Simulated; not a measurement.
**Simulated STM of Mo(210)**

Aim: Tersoff-Hamann images and vacuum spectra of Mo(210).

Main program and level: unnamed code; plane-wave DFT, PBE, built-in PAW, in the first sound run; inputs show where later runs differ.

Report form: the programs' logs are mostly left out.

## Step 1: The structure

The cell holds 13 atoms: 13 Mo. Its edges and angles: a = 3.150 Å, b = 7.044 Å, c = 25.452 Å, α = 90.0°, β = 90.0°, γ = 90.0°. Vacuum lies along c.

## Step 2: Relaxation

The structure is relaxed first, because levels and dipoles at a surface follow the positions of the outer atoms.

Contents of input.yaml:

```yaml
crystal:
  lattice:
    - [3.15, 0.0, 0.0]
    - [0.0, 7.04361413, 0.0]
    - [0.0, 0.0, 25.4523369549]
  atoms:
    - { symbol: Mo, position: [0.5, 0.1, 0.3339575464] }
    - { symbol: Mo, position: [0.0, 0.8, 0.3616312887] }
    - { symbol: Mo, position: [0.5, 0.5, 0.3893050309] }
    - { symbol: Mo, position: [0.0, 0.2, 0.4169787732] }
    - { symbol: Mo, position: [0.5, 0.9, 0.4446525155] }
    - { symbol: Mo, position: [0.0, 0.6, 0.4723262577] }
    - { symbol: Mo, position: [0.5, 0.3, 0.5] }
    - { symbol: Mo, position: [0.0, 0.0, 0.5276737423] }
    - { symbol: Mo, position: [0.5, 0.7, 0.5553474845] }
    - { symbol: Mo, position: [0.0, 0.4, 0.5830212268] }
    - { symbol: Mo, position: [0.5, 0.1, 0.6106949691] }
    - { symbol: Mo, position: [0.0, 0.8, 0.6383687113] }
    - { symbol: Mo, position: [0.5, 0.5, 0.6660424536] }
kpoints:
  mp_grid: { grid: [9, 4, 1] }
hamiltonian:
  xc: pbe
scf:
  occupations: { method: fermi_dirac, width: 0.1 }
  convergence: { dr2_threshold: 1.0e-08 }
efield:
  axis: 3
  dipole_correction: true
  ramp_position: 0.97
  ramp_width: 0.06
relax:
  f_tol: 0.015
  max_steps: 90
  constraints: [{ sites: [0, 1, 2, 3] }]
output:
  write_potential: true
  write_density: true
  volumetric_format: npy
```

The run is started by

```
> dft run input.yaml --threads 4 --pin off --max-ram 6144MiB --backend cpu --events-out ev --progress --plain --runs-dir out
```

Wall time 39 s (4 threads of AMD EPYC 9R45, shared host); peak memory 1.8 GiB.

Step by step:

```
step  energy less that of the first step (eV)  largest force component (eV/Å)
   1                                   0.0000                          1.6916
   2                                  -0.2413                          0.8721
   3                                  -0.2750                          0.2068
   4                                  -0.2873                          0.0554
   5                                  -0.2882                          0.0147
```

The run keeps the 2 symmetry operations that it works with, so distortions that break them were not tested.

The atoms that moved most (Å):

```
atom     dx      dy      dz  length
Mo13  0.000   0.100  -0.204   0.227
Mo12  0.000  -0.059  -0.071   0.093
 Mo5  0.000  -0.011  -0.066   0.067
 Mo9  0.000   0.015  -0.052   0.054
 Mo6  0.000  -0.018  -0.041   0.044
Mo11  0.000  -0.032  -0.009   0.033
Mo10  0.000  -0.024   0.016   0.029
 Mo7  0.000  -0.012  -0.011   0.016
```

This step gave:

```
energy at zero smearing        : -64419.2755 eV
work function, upper face      : 4.124 eV
work function, lower face      : 4.041 eV
dipole along the normal        : -0.01011 e·Å
step between the vacuum levels : 0.08248 eV
```

The relaxation took 5 steps and lowered the energy by 0.29 eV; the largest force on the free atoms ends at 0.015 eV/Å.

The work function of the upper face is 4.12 eV.

## Step 3: Images and spectra

This step: plane-wave DFT, PBE, built-in PAW; Tersoff-Hamann images.

In the Tersoff-Hamann model the current follows the density of the states between the Fermi level and the bias, at the tip's place. That density is a faint tail, so the mesh is dense, empty bands are added and converged tightly, and narrow windows give the spectrum.

Contents of input.yaml:

```yaml
crystal:
  lattice:
    - [3.15, 0.0, 0.0]
    - [0.0, 7.04361413, 0.0]
    - [0.0, 0.0, 25.4523369549]
  atoms:
    - { symbol: Mo, position: [0.5, 0.1, 0.3339575464] }
    - { symbol: Mo, position: [0.0, 0.8, 0.3616312887] }
    - { symbol: Mo, position: [0.5, 0.5, 0.3893050309] }
    - { symbol: Mo, position: [0.0, 0.2, 0.4169787732] }
    - { symbol: Mo, position: [0.5, 0.8983815164, 0.4420555071] }
    - { symbol: Mo, position: [0.0, 0.5974832708, 0.4707297865] }
    - { symbol: Mo, position: [0.5, 0.298250446, 0.4995716447] }
    - { symbol: Mo, position: [0.0, -0.0001510389, 0.5277949009] }
    - { symbol: Mo, position: [0.5, 0.7021941953, 0.5532951694] }
    - { symbol: Mo, position: [0.0, 0.3965324879, 0.5836672277] }
    - { symbol: Mo, position: [0.5, 0.0954825143, 0.6103249038] }
    - { symbol: Mo, position: [0.0, 0.7916231292, 0.6355660153] }
    - { symbol: Mo, position: [0.5, 0.5142481944, 0.6580244273] }
kpoints:
  mp_grid: { grid: [20, 10, 1] }
hamiltonian:
  xc: pbe
scf:
  occupations: { method: fermi_dirac, width: 0.05 }
  convergence: { dr2_threshold: 1.0e-09 }
  n_extra_bands: 26
efield:
  axis: 3
  dipole_correction: true
  ramp_position: 0.97
  ramp_width: 0.06
output:
  band_densities:
    - { e_range: [-0.3, 0] }
    - { e_range: [-1.0, 0] }
    - { e_range: [-2.0, 0] }
    - { e_range: [0, 0.3] }
    - { e_range: [0, 1.0] }
    - { e_range: [0, 2.0] }
    - { e_range: [-2.0, -1.8] }
    - { e_range: [-1.8, -1.6] }
    - { e_range: [-1.6, -1.4] }
    - { e_range: [-1.4, -1.2] }
    - { e_range: [-1.2, -1.0] }
    - { e_range: [-1.0, -0.8] }
    - { e_range: [-0.8, -0.6] }
    - { e_range: [-0.6, -0.4] }
    - { e_range: [-0.4, -0.2] }
    - { e_range: [-0.2, 0.0] }
    - { e_range: [0.0, 0.2] }
    - { e_range: [0.2, 0.4] }
    - { e_range: [0.4, 0.6] }
    - { e_range: [0.6, 0.8] }
    - { e_range: [0.8, 1.0] }
    - { e_range: [1.0, 1.2] }
    - { e_range: [1.2, 1.4] }
    - { e_range: [1.4, 1.6] }
    - { e_range: [1.6, 1.8] }
    - { e_range: [1.8, 2.0] }
  band_residual_tolerance: 0.0001
  dos: { projected: true, e_range: [-5, 4] }
  write_potential: true
  write_density: true
  volumetric_format: npy
```

Elapsed: 1.8 min, on 4 threads; peak memory 4.6 GiB; 7 min of CPU time.

Numbers from this step:

```yaml
energy_at_zero_smearing: -64419.2912 eV
work_function_upper_face: 4.111 eV
work_function_lower_face: 4.032 eV
dipole_along_the_normal: -0.009682 e·Å
decay_constant_at_minus_0p3_v: 1.084 Å⁻¹
decay_constant_at_minus_1_v: 1.119 Å⁻¹
decay_constant_at_minus_2_v: 1.142 Å⁻¹
decay_constant_at_plus_0p3_v: 1.045 Å⁻¹
decay_constant_at_plus_1_v: 0.9818 Å⁻¹
decay_constant_at_plus_2_v: 0.9385 Å⁻¹
step_between_the_vacuum_levels: 0.07896 eV
```

Tip height over the top atom over a1 and a2. Constant current at the density 2.040e-04 e/Å^3, sample bias +0.3 V.

Values in Å, 12 rows by 16 columns, each cell a mean:
```
2.53 2.54 2.56 2.58 2.60 2.62 2.64 2.65 2.65 2.65 2.63 2.62 2.59 2.57 2.55 2.53
2.76 2.76 2.78 2.79 2.81 2.83 2.84 2.85 2.85 2.85 2.84 2.83 2.81 2.79 2.77 2.76
3.02 3.02 3.03 3.04 3.06 3.07 3.08 3.09 3.09 3.09 3.08 3.07 3.05 3.04 3.03 3.02
3.21 3.21 3.22 3.23 3.24 3.25 3.26 3.26 3.27 3.26 3.26 3.25 3.24 3.23 3.22 3.21
3.30 3.30 3.31 3.32 3.33 3.34 3.35 3.35 3.35 3.35 3.34 3.33 3.32 3.31 3.30 3.30
3.28 3.28 3.29 3.30 3.31 3.32 3.33 3.33 3.33 3.33 3.33 3.32 3.31 3.30 3.29 3.28
3.16 3.16 3.17 3.18 3.19 3.20 3.21 3.21 3.21 3.21 3.20 3.20 3.18 3.18 3.17 3.16
2.94 2.94 2.95 2.96 2.97 2.98 2.99 2.99 3.00 2.99 2.99 2.98 2.97 2.96 2.94 2.94
2.66 2.66 2.67 2.69 2.71 2.72 2.73 2.74 2.74 2.74 2.73 2.72 2.70 2.68 2.67 2.66
2.43 2.44 2.46 2.48 2.51 2.53 2.55 2.56 2.56 2.55 2.54 2.52 2.50 2.47 2.45 2.43
2.36 2.37 2.39 2.42 2.45 2.47 2.49 2.50 2.50 2.50 2.48 2.46 2.44 2.41 2.38 2.37
2.41 2.42 2.44 2.46 2.49 2.51 2.53 2.54 2.54 2.54 2.52 2.50 2.48 2.45 2.43 2.41
```
Columns: a1 from 0 to 0.958; rows upwards: a2 from 0 to 0.958.

Tip height over the top atom over a1 and a2. Constant current at the density 1.049e-03 e/Å^3, sample bias +1 V.

Ten even steps from '_' (2.14 Å) to '@' (3.38 Å):
```
................................................
::::::::::::::::::::::::::::::::::::::::::::::::
------------------------------------------------
================================================
++++++++++++++++++++++++++++++++++++++++++++++++
************************************************
################################################
%%%%%%%%%%%%%%%%%%%%%%%%%%%%%%%%%%%%%%%%%%%%%%%%
%%%%%%%%%%%%@@@@@@@@@@@@@@@@@@@@@@@@@@%%%%%%%%%%
@@@@@@@@@@@@@@@@@@@@@@@@@@@@@@@@@@@@@@@@@@@@@@@@
@@@@@@@@@@@@@@@@@@@@@@@@@@@@@@@@@@@@@@@@@@@@@@@@
@@@@@@@@@@@@@@@@@@@@@@@@@@@@@@@@@@@@@@@@@@@@@@@@
@@@@@@@@@@@@@@@@@@@@@@@@@@@@@@@@@@@@@@@@@@@@@@@@
@@@@@@@@@@@@@@@@@@@@@@@@@@@@@@@@@@@@@@@@@@@@@@@@
%%%%%%%%%%%%%%%%%%%%%%%%%%%%%%%%%%%%%%%%%%%%%%%%
################%%%%%%%%%%%%%%%%%%##############
********************##########******************
++++++++++++++++++++++++++++++++++++++++++++++++
----------------==================--------------
..........::::::::::::::::::::::::::::::........
____________..........................__________
________________________________________________
________________________________________________
________________________________________________
```
Columns: a1 from 0 to 0.958; rows upwards: a2 from 0 to 0.958.

Tip height over the top atom over a1 and a2. Constant current at the density 4.073e-04 e/Å^3, sample bias -1 V.

Ten even steps from '0' (2.62 Å) to '9' (3.26 Å):
```
222222221111111112222222
333333332222222223333333
444444444443334444444444
555555555555555555555555
666666666666666666666666
777777777777777777777777
888888888877777888888888
999999888888888888899999
999999999888888899999999
999999999988888999999999
999999999888888899999999
999999988888888888999999
998888888777777788888889
888877777766666777777888
777666666655555666666677
555555555444444455555555
444444333333333333344444
222222222222222222222222
111111111111111111111111
000000000000000000000000
000000000000000000000000
000000000000000000000000
000000000000000000000000
111111111111111111111111
```
Columns: a1 from 0 to 0.958; rows upwards: a2 from 0 to 0.958.

Tip height over the top atom over a1 and a2. Constant current at the density 1.450e-05 e/Å^3, sample bias -1 V.

Ten even steps from '0' (4.25 Å) to '9' (4.68 Å):
```
111111111111111111111111
222222222222222222222222
444444433333333333444444
555555555555555555555555
666666666666666666666666
777777777777777777777777
888888888888888888888888
999999988888888888999999
999999999999999999999999
999999999999999999999999
999999999999999999999999
999999999888888899999999
999888888888888888888899
888887777777777777778888
777776666666666666667777
666555555555555555555566
444444444444444444444444
333333333333333333333333
222222221111111112222222
111111111000000011111111
000000000000000000000000
000000000000000000000000
000000000000000000000000
000000000000000000000000
```
Columns: a1 from 0 to 0.958; rows upwards: a2 from 0 to 0.958.

Density over a1 and a2. Constant height 4.5 Å over the top atom, sample bias +2 V.

Ten even steps from '0' (0.46 × 1e-4 e/Å³) to '9' (2.65 × 1e-4 e/Å³):
```
000000000000000000000000
000000000000000000000000
111111111111111111111111
111111111111111111111111
222222222222222222222222
333333334444444443333333
445555555555555555555554
666666666666666666666666
777777777777777777777777
888888888888888888888888
888899999999999999999888
999999999999999999999999
888899999999999999999888
888888888889998888888888
777777777777777777777777
555566666666666666666555
444444444555555544444444
333333333333333333333333
222222222222222222222222
111111111111111111111111
000000000000000000000000
000000000000000000000000
000000000000000000000000
000000000000000000000000
```
Columns: a1 from 0 to 0.958; rows upwards: a2 from 0 to 0.958.

Local density of states 4 A over the top atom against energy, zero at the Fermi level; values in e/(Å³ eV):

```
energy (eV)  mean over the cell  over Mo (atom 13)
      -1.90              6.1e-6             8.8e-6
      -1.70              8.0e-6             1.1e-5
      -1.50              1.3e-5             1.7e-5
      -1.30              2.3e-5             3.3e-5
      -1.10              1.8e-5             3.0e-5
      -0.90              2.2e-5             3.6e-5
      -0.70              3.8e-5             4.5e-5
      -0.50              4.9e-5             4.9e-5
      -0.30              4.4e-5             5.1e-5
      -0.10              7.1e-5             1.2e-4
       0.10              9.4e-5             1.7e-4
       0.30              8.0e-5             1.4e-4
       0.50              1.3e-4             2.2e-4
       0.70              2.3e-4             4.5e-4
       0.90              2.3e-4             4.7e-4
       1.10              2.4e-4             4.9e-4
       1.30              2.2e-4             5.0e-4
       1.50              2.1e-4             4.6e-4
       1.70              2.0e-4             4.2e-4
       1.90              1.6e-4             3.5e-4
```

States from -2 to 0 eV. Table of planar mean of the window's density by height over the top atom:

```csv
height over the top atom (Å),planar mean of the window's density (e/Å³)
1.50,0.0140
1.75,0.00842
2.00,0.00497
2.25,0.00290
2.50,0.00169
2.75,9.7e-4
3.00,5.6e-4
3.25,3.2e-4
3.50,1.8e-4
3.75,1.0e-4
4.00,5.8e-5
4.25,3.3e-5
4.50,1.9e-5
4.75,1.0e-5
5.00,5.8e-6
5.25,3.2e-6
5.50,1.8e-6
5.75,1.0e-6
6.00,5.6e-7
6.25,3.2e-7
6.50,1.8e-7
6.75,9.8e-8
7.00,5.5e-8
```

Projected DOS per atom over height of the atomic layer and energy from the Fermi level. Layers: Mo Mo Mo Mo Mo Mo Mo Mo Mo Mo Mo Mo Mo from below.

Values in states/eV, 22 rows by 13 columns, each cell a mean:
```
1.16 1.53 1.68 1.90 1.68 1.76 1.93 1.69 1.77 1.84 1.61 1.49 1.34
1.27 1.74 1.27 1.69 1.92 1.46 1.45 1.43 1.95 1.69 1.44 1.63 1.38
1.68 1.57 1.60 1.64 1.73 1.68 1.67 1.64 1.65 1.78 1.56 1.42 1.85
1.76 1.36 1.45 1.52 1.56 1.51 1.55 1.46 1.41 1.38 1.38 1.30 1.50
1.97 1.54 1.30 1.24 1.30 1.18 1.23 1.20 1.27 1.19 1.23 1.53 1.71
2.09 1.52 1.12 1.02 0.99 0.90 1.00 0.96 1.02 0.95 1.17 1.38 1.46
1.67 1.18 1.25 0.68 0.83 0.67 0.89 0.68 0.93 0.72 1.31 1.14 1.39
2.28 1.14 1.17 0.55 0.53 0.52 0.68 0.53 0.59 0.55 1.17 1.00 1.55
1.78 0.94 1.19 0.53 0.36 0.58 0.46 0.58 0.43 0.54 1.35 0.91 1.44
1.98 1.01 1.16 0.58 0.52 0.62 0.64 0.63 0.54 0.53 1.28 0.89 1.59
1.51 1.31 1.13 0.64 0.66 0.77 0.80 0.81 0.67 0.64 1.24 1.09 1.33
1.75 1.33 1.61 0.95 1.00 1.06 1.13 1.08 0.99 0.92 1.61 1.25 1.51
1.58 1.55 1.54 1.29 1.04 1.22 1.21 1.24 1.00 1.15 1.56 1.37 1.31
1.33 1.60 1.25 1.17 1.20 1.07 1.03 1.14 1.00 1.11 1.23 1.39 1.35
1.56 1.99 1.40 1.58 1.41 1.16 1.11 1.16 1.20 1.44 1.39 1.92 1.66
1.07 1.35 1.51 1.71 1.28 1.51 1.44 1.48 1.34 1.74 1.33 1.59 1.40
1.03 1.11 1.26 1.86 1.84 1.89 1.79 1.89 1.90 2.09 1.28 1.33 1.38
0.83 1.17 0.97 1.21 1.40 1.12 1.25 1.15 1.28 1.24 0.99 1.08 0.98
0.63 1.21 1.31 1.57 1.47 1.33 1.25 1.21 1.49 1.39 1.05 1.34 0.86
0.44 0.86 0.86 1.29 1.41 1.27 1.31 1.28 1.40 1.31 0.88 1.10 0.74
0.27 0.57 0.73 1.13 1.48 1.50 1.48 1.45 1.60 1.23 0.71 0.75 0.50
0.18 0.34 0.49 0.87 1.11 1.22 1.29 1.20 1.27 1.00 0.53 0.47 0.31
```
Columns: height of the atomic layer (Å) from 8.5 to 16.7 (not evenly spaced); rows upwards: energy from the Fermi level (eV) from -4.97 to 2.45.

Band density in the cb plane at fractional x = 0.500, with atoms of Mo within 0.2 Å of it.

Values in units of 1e-2 Å⁻³, 10 rows by 16 columns, each cell a mean:
```
0.1 0.4 1.5 1.7 0.6 2.4 1.6 0.4 0.2 0.7 1.4 1.0 0.2 0.0 0.0 0.0
0.0 0.2 0.5 0.6 0.6 1.9 1.2 0.4 0.9 0.5 0.8 0.7 0.2 0.0 0.0 0.0
0.0 0.2 0.6 1.3 0.7 0.5 0.5 0.8 2.7 1.1 0.4 0.5 0.3 0.1 0.0 0.0
0.0 0.1 0.7 1.7 1.8 0.5 0.3 0.9 2.2 0.8 2.0 2.3 0.7 0.1 0.0 0.0
0.0 0.1 0.7 2.4 6.0 2.0 0.3 0.4 0.6 0.5 4.7 6.4 1.3 0.1 0.0 0.0
0.0 0.1 0.7 3.2 4.3 1.0 0.7 0.8 0.5 0.3 2.6 5.0 1.1 0.1 0.0 0.0
0.0 0.3 1.0 1.3 1.1 0.6 2.2 3.1 0.8 0.6 0.8 1.6 0.6 0.1 0.0 0.0
0.1 0.5 3.6 2.6 0.4 0.6 1.8 2.7 0.7 1.3 1.7 1.0 0.3 0.1 0.0 0.0
0.1 0.8 7.4 7.1 0.6 0.3 0.5 0.7 0.4 4.4 5.3 1.3 0.2 0.0 0.0 0.0
0.1 0.7 5.5 7.2 0.7 0.7 0.5 0.4 0.5 5.4 3.4 1.1 0.2 0.0 0.0 0.0
```
Columns run along c (16.0 Å, from fractional 0.23 to 0.85 of the cell), rows up along b (7.0 Å). Atoms in or near the plane, at fractional coordinates: Mo at (0.33, 0.10), Mo at (0.39, 0.50), Mo at (0.44, 0.90), Mo at (0.50, 0.30), Mo at (0.55, 0.70), Mo at (0.61, 0.10), Mo at (0.66, 0.51).

Band density in the cb plane at fractional x = 0.500, with atoms of Mo within 0.2 Å of it.

Ten steps, logarithmic in the rise over the least value, from '0' (0.00 Å⁻³) to '9' (0.34 Å⁻³), each cell a mean:
```
00123467775334677654433334566665432100000000
00123445554336777754443333455655432100000000
00112344544346776644444433445555432110000000
00012334554445566443446655444555432210000000
00012334555544444444456776433455443210000000
00012234566544333344567776434555543210000000
00011234566655433344567775335776654211000000
00011234566787543344444554346898764311000000
00001234567899753334444432347899864311000000
00001234578888743344443332357999864210000000
00011234568887533455444332356889753210000000
00012234556665434567654433345667653210000000
00012345555544334677775433444555543110000000
00113456665443344677775444455554432100000000
00123578876533334566764335666654322100000000
00123579987543334445543346888764321100000000
00124689998532333444433357999864321100000000
00124699997532344444433358998764321100000000
00124678986433455444433357887665432100000000
```
Columns run along c (16.0 Å, from fractional 0.23 to 0.85 of the cell), rows up along b (7.0 Å). Atoms in or near the plane, at fractional coordinates: Mo at (0.33, 0.10), Mo at (0.39, 0.50), Mo at (0.44, 0.90), Mo at (0.50, 0.30), Mo at (0.55, 0.70), Mo at (0.61, 0.10), Mo at (0.66, 0.51).

(Continued in part 2 of 2.)

[Logs are printed without paths, hosts, clocks, repeated set-up lines and the standing remarks that a program may print on its own settings, such as how far it seeks lower states.]

[Hosts, paths, dates, database ids (printed as entryN), source tags and the programs' standing remarks are cut or masked in the printed files.]
